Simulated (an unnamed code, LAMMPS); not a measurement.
# Amorphous Si0.30C0.70 (96 atoms): cost and accuracy of settings

One fixed geometry of amorphous Si0.30C0.70 (96 atoms) is solved on a ladder of settings. A setting counts as converged where the r.m.s. difference of forces stays under 1 % of the r.m.s. force.

Calculated with the unnamed code; Kohn-Sham DFT, PBE, PAW (set soft_2), plane waves.

Most raw output is cut from this account.

### Step 1. Starting point

The cell holds 96 atoms: 29 Si and 67 C. Its edges and angles: a = 9.833 Å, b = 9.833 Å, c = 9.833 Å, α = 90.0°, β = 90.0°, γ = 90.0°. 96 atoms (29 Si, 67 C) placed at random at 2.83 g/cm³, melted at 4500 K for 10 ps at fixed volume with the Erhart-Albe potential (Erhart and Albe, Phys. Rev. B 71, 035211 (2005)). Quenched from 4500 K to 500 K at 50 K/ps and fixed volume, held 5 ps, then minimised at fixed cell.

Before any run, some limits are plain. The quench rate of 50 K/ps is orders of magnitude faster than experiment, which tends to freeze in extra defects. The starting topology of bonds comes from the classical model, and needn't be the one that DFT or experiment would give.

### Step 2. Making the structure

A classical potential supplies the starting structure, since it reaches far longer times than DFT.

This step: classical MD, Erhart-Albe potential (Erhart and Albe, Phys. Rev. B 71, 035211 (2005)) (LAMMPS 22 Jul 2025 - Update 4).

File in.lmp:

```
# melt-quench of Si29C67
units metal
atom_style atomic
boundary p p p
region box block 0 9.8331 0 9.8331 0 9.8331
create_box 2 box
mass 1 28.0850   # Si
mass 2 12.0110   # C
create_atoms 1 random 29 529088 NULL overlap 1.55 maxtry 2000
create_atoms 2 random 67 529095 NULL overlap 1.55 maxtry 2000
pair_style tersoff
pair_coeff * * SiC_Erhart-Albe.tersoff Si C
neigh_modify delay 0 every 1 check yes
thermo_style custom step time temp pe press density
thermo_modify norm yes
timestep 0.0005
thermo 100
min_style cg
minimize 1e-4 1e-4 200 2000
reset_timestep 0
velocity all create 4500 529089 mom yes dist gaussian
fix lim all nve/limit 0.05
fix lan all langevin 4500 4500 0.05 529090 zero yes
thermo 500
run 1000 post no
unfix lim
unfix lan
thermo 3333
fix md all nvt temp 4500 4500 0.05
run 20000 post no
unfix md
thermo 16000
fix md all nvt temp 4500 500 0.05
run 160000 post no
unfix md
thermo 5000
fix md all nvt temp 500 500 0.05
run 10000 post no
unfix md
thermo 100
min_style cg
minimize 0 1e-3 2000 20000
write_dump all custom glass.dump id type xs ys zs modify sort id
```

Command:

```sh
$ lmp -in in.lmp -log none -nocite
```

### Step 3. Plane-wave single point

This run is the reference for what follows, at a cutoff of 420 eV.

File input.yaml:

```yaml
crystal:
  lattice:
    - [9.8331, 0.0, 0.0]
    - [0.0, 9.8331, 0.0]
    - [0.0, 0.0, 9.8331]
  atoms:
    - { symbol: Si, position: [0.95019, 0.75221, 0.75696] }
    - { symbol: Si, position: [0.5155, 0.24401, 0.5139] }
    - { symbol: Si, position: [0.27904, 0.49689, 0.18169] }
    - { symbol: Si, position: [0.25497, 0.08831, 0.62873] }
    - { symbol: Si, position: [0.16292, 0.85729, 0.702] }
    - { symbol: Si, position: [0.10188, 0.32634, 0.98943] }
    - { symbol: Si, position: [0.80674, 0.92169, 0.85815] }
    - { symbol: Si, position: [0.15327, 0.70875, 0.99025] }
    - { symbol: Si, position: [0.6883, 0.81632, 0.60009] }
    - { symbol: Si, position: [0.7117, 0.26077, 0.7401] }
    - { symbol: Si, position: [0.52993, 0.34558, 0.28232] }
    - { symbol: Si, position: [0.64814, 0.07021, 0.25441] }
    - { symbol: Si, position: [0.75491, 0.2853, 0.98038] }
    - { symbol: Si, position: [0.36008, 0.10922, 0.14678] }
    - { symbol: Si, position: [0.85857, 0.48296, 0.87803] }
    - { symbol: Si, position: [0.45689, 0.36363, 0.94844] }
    - { symbol: Si, position: [0.01092, 0.40331, 0.29971] }
    - { symbol: Si, position: [0.27454, 0.42713, 0.48332] }
    - { symbol: Si, position: [0.09482, 0.00342, 0.97414] }
    - { symbol: Si, position: [0.35052, 0.80445, 0.21764] }
    - { symbol: Si, position: [0.12042, 0.68278, 0.44482] }
    - { symbol: Si, position: [0.87274, 0.05262, 0.59252] }
    - { symbol: Si, position: [0.97018, 0.22206, 0.72879] }
    - { symbol: Si, position: [0.87204, 0.57981, 0.57774] }
    - { symbol: Si, position: [0.30755, 0.34685, 0.77136] }
    - { symbol: Si, position: [0.93083, 0.19006, 0.22491] }
    - { symbol: Si, position: [0.29511, 0.64604, 0.73229] }
    - { symbol: Si, position: [0.59078, 0.67462, 0.87519] }
    - { symbol: Si, position: [0.55443, 0.0476, 0.73863] }
    - { symbol: C, position: [0.09347, 0.85243, 0.5163] }
    - { symbol: C, position: [0.19881, 0.19121, 0.19797] }
    - { symbol: C, position: [0.77102, 0.7822, 0.34805] }
    - { symbol: C, position: [0.61785, 0.80234, 0.34579] }
    - { symbol: C, position: [0.23081, 0.17724, 0.79173] }
    - { symbol: C, position: [0.84651, 0.70571, 0.02109] }
    - { symbol: C, position: [0.41004, 0.37988, 0.60923] }
    - { symbol: C, position: [0.63788, 0.44814, 0.70671] }
    - { symbol: C, position: [0.7033, 0.43024, 0.25331] }
    - { symbol: C, position: [0.39202, 0.47787, 0.33653] }
    - { symbol: C, position: [0.03045, 0.35519, 0.59904] }
    - { symbol: C, position: [0.49508, 0.62142, 0.02998] }
    - { symbol: C, position: [0.96518, 0.59053, 0.22607] }
    - { symbol: C, position: [0.16554, 0.45896, 0.86741] }
    - { symbol: C, position: [0.79146, 0.17537, 0.48104] }
    - { symbol: C, position: [0.81221, 0.4112, 0.35009] }
    - { symbol: C, position: [0.56231, 0.08239, 0.9416] }
    - { symbol: C, position: [0.57446, 0.62949, 0.15962] }
    - { symbol: C, position: [0.72817, 0.97157, 0.69833] }
    - { symbol: C, position: [0.43692, 0.8885, 0.80076] }
    - { symbol: C, position: [0.94394, 0.88039, 0.51903] }
    - { symbol: C, position: [0.83892, 0.61768, 0.14203] }
    - { symbol: C, position: [0.84601, 0.85688, 0.23825] }
    - { symbol: C, position: [0.50945, 0.60741, 0.53693] }
    - { symbol: C, position: [0.71662, 0.28741, 0.54341] }
    - { symbol: C, position: [0.17157, 0.56211, 0.58313] }
    - { symbol: C, position: [0.44151, 0.96599, 0.4454] }
    - { symbol: C, position: [0.0661, 0.70414, 0.25254] }
    - { symbol: C, position: [0.70506, 0.55412, 0.17409] }
    - { symbol: C, position: [0.11738, 0.06785, 0.38982] }
    - { symbol: C, position: [0.46218, 0.74982, 0.74344] }
    - { symbol: C, position: [0.56953, 0.2178, 0.01439] }
    - { symbol: C, position: [0.70006, 0.54451, 0.79689] }
    - { symbol: C, position: [0.19612, 0.68464, 0.17522] }
    - { symbol: C, position: [0.10935, 0.31502, 0.47769] }
    - { symbol: C, position: [0.56896, 0.94164, 0.37064] }
    - { symbol: C, position: [0.20085, 0.87136, 0.89808] }
    - { symbol: C, position: [0.10415, 0.16822, 0.87486] }
    - { symbol: C, position: [0.3769, 0.52722, 0.01119] }
    - { symbol: C, position: [0.09349, 0.09657, 0.24767] }
    - { symbol: C, position: [0.25887, 0.57007, 0.91339] }
    - { symbol: C, position: [0.52905, 0.19452, 0.16099] }
    - { symbol: C, position: [0.52673, 0.7364, 0.60903] }
    - { symbol: C, position: [0.17549, 0.94, 0.42512] }
    - { symbol: C, position: [0.87417, 0.15868, 0.04875] }
    - { symbol: C, position: [0.78788, 0.15852, 0.33714] }
    - { symbol: C, position: [0.07163, 0.97128, 0.16308] }
    - { symbol: C, position: [0.97065, 0.71259, 0.93934] }
    - { symbol: C, position: [0.46695, 0.60018, 0.38748] }
    [... 12 atom lines left out ...]
    - { symbol: C, position: [0.34308, 0.90078, 0.91925] }
    - { symbol: C, position: [0.542, 0.9594, 0.02736] }
    - { symbol: C, position: [0.65714, 0.87303, 0.07055] }
    - { symbol: C, position: [0.7746, 0.41855, 0.49216] }
    - { symbol: C, position: [0.51898, 0.70058, 0.28353] }
    - { symbol: C, position: [0.51594, 0.48375, 0.62448] }
kpoints:
  mp_grid: { grid: [2, 2, 2] }
hamiltonian:
  xc: pbe
scf:
  occupations: { method: fermi_dirac, width: 0.05 }
output:
  forces: true
  stress: true
  populations: true
  dos:
    method: { smearing: { sigma: 0.08 } }
    de: 0.1
    projected: { site_lists: { C: [C], Si: [Si] } }
  eigenvalues: true
  write_density: true
  write_potential: true
  volumetric_format: npy
  elf: true
```

Command:

```sh
$ dft run input.yaml --threads 4 --pin off --max-ram 8192MiB --backend cpu --events-out ev --progress --plain --runs-dir out
```

Wall time 82 s (4 threads of AMD EPYC 7B13 (Zen 3), shared host); peak memory 6.2 GiB.

The run gave:

```
free energy                             : -35175.6104 eV
free energy per atom                    : -366.4126 eV/atom
SCF cycles                              : 9
pressure                                : -1.352 GPa
r.m.s. force component                  : 0.9129 eV/Å
longest force                           : 3.641 eV/Å
Fermi energy                            : 9.381 eV
levels partly filled by over 2 per cent : 39
spilling of the projection              : 0.009454
```

The r.m.s. force component of 0.91 eV/Å and the pressure of -1.4 GPa set the scale for the differences below.

### Step 4. Cutoff 600 eV

The basis is enlarged, to see how much basis error the reference still holds. It goes from 420 to 600 eV.

input.yaml, the sections that differ from step 3:

```yaml
output:
  forces: true
  stress: true
  populations: true
  dos:
    method: { smearing: { sigma: 0.15 } }
    de: 0.1
    projected: { site_lists: { C: [C], Si: [Si] } }
  eigenvalues: true
basis:
  ecutwfc: "600 eV"
# crystal, kpoints, hamiltonian, scf: as in step 3
```

Run time: 2.5 min. Hardware: 4 threads; peak memory 5.9 GiB; 8.6 min of CPU time.

The program notes that it cut back its work space to fit the memory limit.

Forces differ from the reference by 0.42 meV/Å r.m.s., 0.046 % of their size, well within a tolerance of 1 %; the energy by -2.2 meV/atom. It took 2.5 min and 9 cycles; the reference's time can't be set against it, since the two runs asked for unlike analyses.

### Step 5. Dispersion D4

Semilocal functionals miss long-range dispersion, so a term for it is added. Such a term doesn't depend on the density, so the levels stay.

This step: Kohn-Sham DFT, PBE+D4, PAW (set soft_2), plane waves (unnamed code).

input.yaml, the sections that differ from step 4:

```yaml
hamiltonian:
  xc: pbe
  dispersion: d4
output:
  forces: true
  stress: true
  populations: true
  dos:
    method: { smearing: { sigma: 0.08 } }
    de: 0.1
    projected: { site_lists: { C: [C], Si: [Si] } }
  eigenvalues: true
# crystal, kpoints, scf: as in step 4
# basis: removed
```

Elapsed: 79 s, on 4 threads; peak memory 6.2 GiB.

The program notes that the dispersion model switches parameters near this geometry.

Forces differ from the reference by 79 meV/Å r.m.s., 8.7 % of their size; the pressure by -3.0 GPa. The program warns that the dispersion model switches parameters near this geometry, so part of the change in forces and pressure may be an artefact.

### Step 6. Own harder PAW set (820 eV)

Another set of potentials is tried, to see how much of the result hangs on them. Both sets freeze the same number of core electrons. Besides, the cutoff goes from 420 to 820 eV.

This step: Kohn-Sham DFT, PBE, PAW (dft set), plane waves (unnamed code).

input.yaml, the sections that differ from step 5:

```yaml
hamiltonian:
  xc: pbe
  pseudopotentials: { kind: paw, source: dft }
output:
  forces: true
  stress: true
  populations: intrinsic
  dos:
    method: { smearing: { sigma: 0.15 } }
    de: 0.1
    projected: { site_lists: { C: [C], Si: [Si] } }
  eigenvalues: true
# crystal, kpoints, scf: as in step 5
```

Wall time 3.9 min (4 threads); peak memory 5.9 GiB.

Keys that differ from the reference: hamiltonian.pseudopotentials.kind = "paw" and hamiltonian.pseudopotentials.source = "dft".

Forces differ from the reference by 2.5 meV/Å r.m.s., 0.28 % of their size. It took 3.9 min and 12 cycles; the reference's time can't be set against it, since the two runs asked for unlike analyses.

### Step 7. Accuracy high

The program's preset is set to high. The cutoff stays at 420 eV, so this doesn't test the plane-wave basis.

This step: Kohn-Sham DFT, PBE, PAW (set soft_2), plane waves (unnamed code).

input.yaml, the sections that differ from step 6:

```yaml
hamiltonian:
  xc: pbe
output:
  forces: true
  stress: true
  populations: true
  dos:
    method: { smearing: { sigma: 0.1 } }
    de: 0.1
    projected: { site_lists: { C: [C], Si: [Si] } }
  eigenvalues: true
accuracy: high
# crystal, kpoints, scf: as in step 6
```

Wall time 91 s (4 threads); peak memory 6.2 GiB; 5.8 min of CPU time.

Forces differ from the reference by 0.005 meV/Å r.m.s., 6.0e-4 % of their size, well within a tolerance of 1 %.

### Step 8. Another setting: scf.eigensolver.kind = "davidson"

Changed here: scf.eigensolver.kind = "davidson".

input.yaml, the sections that differ from step 7:

```yaml
scf:
  occupations: { method: fermi_dirac, width: 0.05 }
  eigensolver: { kind: davidson }
output:
  forces: true
  stress: true
  populations: true
  dos:
    method: { smearing: { sigma: 0.15 } }
    de: 0.1
    projected: { site_lists: { C: [C], Si: [Si] } }
  eigenvalues: true
# crystal, kpoints, hamiltonian: as in step 7
# accuracy: removed
```

It took 1.9 min on 4 threads; peak memory 6.2 GiB; 7.2 min of CPU time.

Forces differ from the reference by 0.004 meV/Å r.m.s., 4.0e-4 % of their size, well within a tolerance of 1 %.

### Step 9. All settings compared

Differences are against the plane-wave reference (Kohn-Sham DFT, PBE, PAW (set soft_2), plane waves), whose r.m.s. force component is 0.913 eV/Å. Energies are set beside the reference only for runs with its functional, potentials and electron count. The program adds a Pulay correction for the finite basis to its stress, so pressure follows the cutoff otherwise than in a code without one. Times are for 4 threads of AMD EPYC 7B13 (Zen 3), shared host. The reference's time includes ELF and grids, which some other runs skip.

```csv
run,"Δ force, r.m.s. (meV/Å)",share of r.m.s. force (%),Δ energy (meV/atom),Δ pressure (GPa),cycles,time,host memory (GiB)
reference,-,-,-,-,9,82 s,6.2
cutoff 600 eV,0.421,0.0461,-2.17,-0.0048,9,2.5 min,5.9
dispersion D4 ‡,79.2,8.68,-,-3.00,9,79 s,6.2
own harder PAW set (820 eV),2.52,0.276,-,-0.0077,12,3.9 min,5.9
accuracy high,0.005,6.0e-4,0,0,11,91 s,6.2
scf.eigensolver.kind = "davidson",0.004,4.0e-4,0,0,9,1.9 min,6.2
```

‡ The program warns that the dispersion model switches parameters near this geometry, so part of these differences may be an artefact.

### Step 10. The reference in detail

The comparisons rest on this run, so its electronic structure is set out here.

Length of the force by element:

```csv
element,coordination,atoms,mean length of the force (eV/Å),spread,least,most
C,all,67,1.55,0.710,0.0596,3.64
Si,all,29,1.15,0.512,0.282,2.12
```

Löwdin charges by element (they lack the spilled electrons, 0.038 e an atom on average):

```csv
element,coordination,atoms,mean charge (e),spread,least,most
C,all,67,-0.277,0.238,-0.936,0.0874
Si,all,29,0.765,0.22,0.225,1.08
```

Density of states as counts of states in windows of 1 eV (from the Fermi level), total and the larger projections:

```csv
from (eV),to (eV),total,C p,Si p,Si s,C s
-10,-9,22.1,12.7,2.2,3.8,3.2
-9,-8,23.6,15.3,2.6,3.3,2.3
-8,-7,29.0,20.1,3.7,2.9,2.1
-7,-6,32.0,22.9,4.9,2.2,1.9
-6,-5,32.0,22.5,5.9,1.7,1.6
-5,-4,30.3,20.5,6.8,1.4,1.4
-4,-3,29.2,19.3,7.3,1.1,1.2
-3,-2,23.0,14.3,6.3,1.0,1.0
-2,-1,23.8,14.8,6.0,1.1,1.2
-1,0,24.7,15.6,5.9,1.2,1.3
0,1,22.2,12.8,6.0,1.1,1.3
1,2,21.5,11.1,6.2,1.4,1.5
2,3,21.6,9.1,6.5,2.1,1.9
3,4,25.2,8.1,8.1,2.9,2.6
4,5,29.5,7.6,10.0,3.4,3.1
```

The curve was stored every 0.10 eV, coarse against its broadening of 0.08 eV, so these counts are rough.

Between -19 and -10 eV lie 115 more states.

The levels nearest the highest filled one (over half full), pooled over k-points and spins:

```csv
level less the highest filled one (eV),occupation
-0.0471,1.54
-0.0339,1.44
-0.0263,1.37
-0.009,1.22
-0.0023,1.15
0,1.13
0.0135,0.993
0.019,0.938
0.0195,0.933
0.0208,0.92
0.0328,0.803
0.0402,0.732
```

Electrostatic potential energy in the ac plane at fractional y = 0.175, with atoms of Si and C within 0.2 Å of it. With pseudopotentials it is smooth inside the atoms' cores, unlike the true potential.

Ten even steps from '0' (-51 eV) to '9' (13 eV), each cell a mean:
```
9999999999999986579988888899
9854799999999998899999999999
9500389999999999999999999999
8621464589999999999999999999
7877720069999999999888999876
4789841279999999998778898742
3689987789999999998778898631
5899998889999999999888999754
8999987778999999999999999888
9999988788999888999999999999
9997678899998766899998789999
9972027999998645789972038999
9972027999998766899971017999
9987579999999988999985368999
9999999999999999999985369999
9999999999999999999961028989
8999999999999999988973247657
6888766899999999888898775212
6887401688788866788899984001
7898401676568600489999986323
8999866875457611589999998777
9999999987678876799999963479
9999999998889985579999830069
9999999999999973258998852379
```
Columns run along a (9.8 Å; values clipped at the 3rd and 97th percentile), rows up along c (9.8 Å). Atoms in or near the plane, at fractional coordinates: Si at (0.93, 0.22), C at (0.20, 0.20), C at (0.23, 0.79), C at (0.79, 0.48), C at (0.10, 0.87), C at (0.53, 0.16), C at (0.87, 0.05), C at (0.79, 0.34), C at (0.15, 0.49).

(Continued in part 2 of 2.)

[Logs are printed without paths, hosts, clocks, repeated set-up lines and the standing remarks that a program may print on its own settings, such as how far it seeks lower states.]

[Hosts, paths, dates, database ids (printed as entryN), source tags and the programs' standing remarks are cut or masked in the printed files.]
